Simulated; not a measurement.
# Stretching the linear Ca chain, part 3 of 3

Does stretching change the magnetism or the channel count of the linear Ca chain?

DFT PBE, plane waves, PAW; relaxation of a chain's period (the session's first sound run).

So far, conductance of the lead as this run defines it (G₀): step 3 (the chain at a fixed length, period over the relaxed period …) 1.23; step 5 (period over the relaxed period 0.96, k-mesh 1×1×21) 0.848; step 6 (period over the relaxed period 1, k-mesh 1×1×20) 0.101; step 7 (period over the relaxed period 1.04, k-mesh 1×1×19) 0.0136; step 8 (period over the relaxed period 1.08, k-mesh 1×1×19) 0.00171.

## 10. The chain at a fixed length, period over the relaxed period 1.2, k-mesh 1×1×17

Level of this step: DFT PBE, plane waves, PAW; channels and complex bands of a perfect chain.

The period is set to 1.2 times the relaxed one: longer bonds narrow the bands.

The cell differs from the one that the last finished run ended in (c 4.585 → 4.869 Å).

Input file input.yaml:

```yaml
crystal:
  lattice:
    - [7.5, 0.0, 0.0]
    - [0.0, 7.5, 0.0]
    - [0.0, 0.0, 4.8688135652]
  atoms:
    - { symbol: Ca, position: [0.5, 0.5, 0.0], spin: 0.5 }
magnetization:
  spin_polarized: true
kpoints:
  mp_grid: { grid: [1, 1, 17] }
scf:
  occupations: { method: fermi_dirac, width: 0.05 }
hamiltonian:
  xc: pbe
output:
  transmission:
    e_range: [-2, 2]
    de: 0.035
    kmesh: [1, 1]
    reduced_basis: true
    leads: [[0, 0]]
  stress: true
```

The run is started by

```sh
$ dft run input.yaml --threads 4 --pin off --max-ram 8192MiB --backend cpu --events-out ev --progress --plain --runs-dir out
```

Numbers of over 12 decimals in the logs are rounded to 6 here.

What it wrote:

```text
[...]
Crystal: 1 atoms, lattice volume = 273.871 Å³
Basis set: ecut = 420 eV, 5337 PW (Γ)
Bands: 10, of which v1, the nominal top of the filled ones, is band 5 counted from 1 (4 counted from 0)
Symmetry: 16 space group operations
[...]
k-points: 9 of 17
[...]
Starting moments: Σ|m| = 0.5 μB on 1 of 1 site
[...]
--- Transmission ---
  basis      : 497 plane waves across, 6 finite elements along
  points     : 1, standing for a mesh of 1 x 1
[...]
crystal 0  : Ca1, at the sites [0, 0], period 4.8688 Å: whole cells are its period
[...]
filled         : 0.1 meV over the level at which it is neutral
    channels       : 0.000000e0 up, 0.000000e0 down
[...]
slowest decay  : 0.0858 /Å at (0.0000, 0.0000)
[key lines of the parts left out:]
SCF converged after 12 iterations
Magnetization: -0.0000 μB (5.0000 up, 5.0000 down)
Free energy (F): -1815.400938 eV
Fermi energy:    -1.463489 eV
P = ⅓ Tr σ = -0.5033 GPa (-5.033 kbar)
```

Run time: 51 s. Hardware: 4 threads of Arm Neoverse V2, shared host; peak memory 0.47 GiB; 2.9 min of CPU time.

At the computed energy nearest the Fermi level there are 0 spin-up and 0 spin-down channels, and the thermal average gives 2.4e-6 G₀. The change of length costs 0.098 eV a cell and leaves no moment.

Between step 3 and this run (period over the relaxed period 1.2 and k-mesh 1×1×17) the value for the conductance of the lead as this run defines it moves from 1.23 G₀ to 2.4e-6 G₀ (-100 %).

## 11. At a set period, period over the relaxed period 1.3, k-mesh 1×1×16

The period is set to 1.3 times the relaxed one: longer bonds narrow the bands.

The cell differs from the one that the last finished run ended in (c 4.869 → 5.275 Å).

Edit input.yaml of step 10 so:

```diff
@@ -4,3 +4,3 @@
     - [0.0, 7.5, 0.0]
-    - [0.0, 0.0, 4.8688135652]
+    - [0.0, 0.0, 5.274548029]
   atoms:
@@ -10,3 +10,3 @@
 kpoints:
-  mp_grid: { grid: [1, 1, 17] }
+  mp_grid: { grid: [1, 1, 16] }
 scf:
```

What it wrote:

```text
[...]
Crystal: 1 atoms, lattice volume = 296.693 Å³
Basis set: ecut = 420 eV, 5801 PW (Γ)
Bands: 10, of which v1, the nominal top of the filled ones, is band 5 counted from 1 (4 counted from 0)
Symmetry: 16 space group operations
[...]
k-points: 9 of 16
[...]
Starting moments: Σ|m| = 0.5 μB on 1 of 1 site
[...]
--- Transmission ---
  basis      : 497 plane waves across, 7 finite elements along
  points     : 1, standing for a mesh of 1 x 1
[...]
crystal 0  : Ca1, at the sites [0, 0], period 5.2745 Å: whole cells are its period
[...]
filled         : 0.2 meV under the level at which it is neutral
    channels       : 0.000000e0 up, 0.000000e0 down
[...]
slowest decay  : 0.1225 /Å at (0.0000, 0.0000)
[key lines of the parts left out:]
SCF converged after 12 iterations
Magnetization: -0.0000 μB (5.0000 up, 5.0000 down)
Free energy (F): -1815.341767 eV
Fermi energy:    -1.649626 eV
P = ⅓ Tr σ = -0.4525 GPa (-4.525 kbar)
```

Elapsed: 59 s, on 4 threads; peak memory 0.45 GiB.

At the computed energy nearest the Fermi level there are 0 spin-up and 0 spin-down channels, and the thermal average gives 1.2e-8 G₀. The change of length costs 0.157 eV a cell and leaves no moment.

## 12. The series together

Times are for 4 threads of Arm Neoverse V2, shared host. The runs compared:

| no. | period over the relaxed period | conductance of the lead as this run defines it (G₀) | absolute moment (μB) | energy at zero smearing less the lowest (eV) | time | memory (GiB) |
| --- | --- | --- | --- | --- | --- | --- |
| 1 | 0.88 | 1.232 | 5.56e-4 | 0.1071 | 26 s | 0.44 |
| 2 | 0.92 | 1.064 | 0 | 0.04307 | 25 s | 0.44 |
| 3 | 0.96 | 0.8475 | 0 | 0.01108 | 59 s | 0.58 |
| 4 | 1 | 0.1006 | 0 | 0 | 51 s | 0.5 |
| 5 | 1.04 | 0.01358 | 0 | 0.002869 | 57 s | 0.49 |
| 6 | 1.08 | 0.001709 | 0 | 0.02053 | 58 s | 0.47 |
| 7 | 1.13 | 1.14e-4 | 0 | 0.05118 | 51 s | 0.47 |
| 8 | 1.2 | 2.43e-6 | 0 | 0.09788 | 51 s | 0.47 |
| 9 | 1.3 | 1.16e-8 | 0 | 0.1570 | 59 s | 0.45 |

## 13. A varied input

This step: DFT PBE, plane waves, PAW; channels and complex bands of a perfect chain; changed: output.transmission.kpoints = [[0, 0]], output.transmission.kmesh = [4, 4], scf.max_iter = 80.

The input of the run at the relaxed period is made doubtful on purpose.

Input file input.yaml:

```yaml
crystal:
  lattice:
    - [7.5, 0.0, 0.0]
    - [0.0, 7.5, 0.0]
    - [0.0, 0.0, 4.0573446377]
  atoms:
    - { symbol: Ca, position: [0.5, 0.5, 0.0], spin: 0.5 }
magnetization:
  spin_polarized: true
kpoints:
  mp_grid: { grid: [1, 1, 20] }
scf:
  occupations: { method: fermi_dirac, width: 0.05 }
  max_iter: 80
hamiltonian:
  xc: pbe
output:
  transmission:
    e_range: [-2, 2]
    de: 0.035
    kmesh: [4, 4]
    reduced_basis: true
    leads: [[0, 0]]
    kpoints: [[0, 0]]
  stress: true
```

What it wrote:

```text
Error: inconsistent input (output.transmission.kmesh, output.transmission.kpoints): both name the wavevectors across the current: give one
```

The job ended after 0.03 s (4 threads; peak memory 0.06 GiB).

The input was rejected at the start.

The program's message: “Error: inconsistent input (output.transmission.kmesh, output.transmission.kpoints): both name the wavevectors across the current: give one”

The change that led to it: output.transmission.kpoints = [[0, 0]] and output.transmission.kmesh = [4, 4].

## 14. Results

| Item | Value |
| --- | --- |
| relaxed cell length | 4.057 Å |
| conductance at period × 0.88 | 1.23 G₀ |
| conductance at period × 1.0 | 0.101 G₀ |
| conductance at period × 1.13 | 1.1e-4 G₀ |
| conductance at period × 1.3 | 1.2e-8 G₀ |
| absolute moment at period × 0.88 | 5.6e-4 μB |
| absolute moment at period × 1.0 | 0 μB |
| absolute moment at period × 1.3 | 0 μB |

What this shows: No moment survives at any length. The conductance goes from 1.23 G₀ at the shortest period to 1.2e-8 G₀ at the longest, as band edges move through the Fermi level. Transport is coherent and elastic here: the atoms are frozen, so scattering by vibrations plays no part. The box is narrow for bonds this long, so the chain feels its sideways images. One term of the program's error estimate for a conductance, of a junction or of the perfect wire, reaches 40 % in this session. Conductances of a perfect chain off the multiples of half a G0 come from band edges within the thermal window; the square box also splits pairs of bands that an isolated chain keeps degenerate, which moves such edges. The lead's cell of one atom keeps the chain straight and evenly spaced; a zigzag or dimerised form may lie lower.

[Logs are printed without paths, hosts, clocks, repeated set-up lines and the standing remarks that a program may print on its own settings, such as how far it seeks lower states.]

[Hosts, paths, dates, database ids (printed as entryN), source tags and the programs' standing remarks are cut or masked in the printed files.]
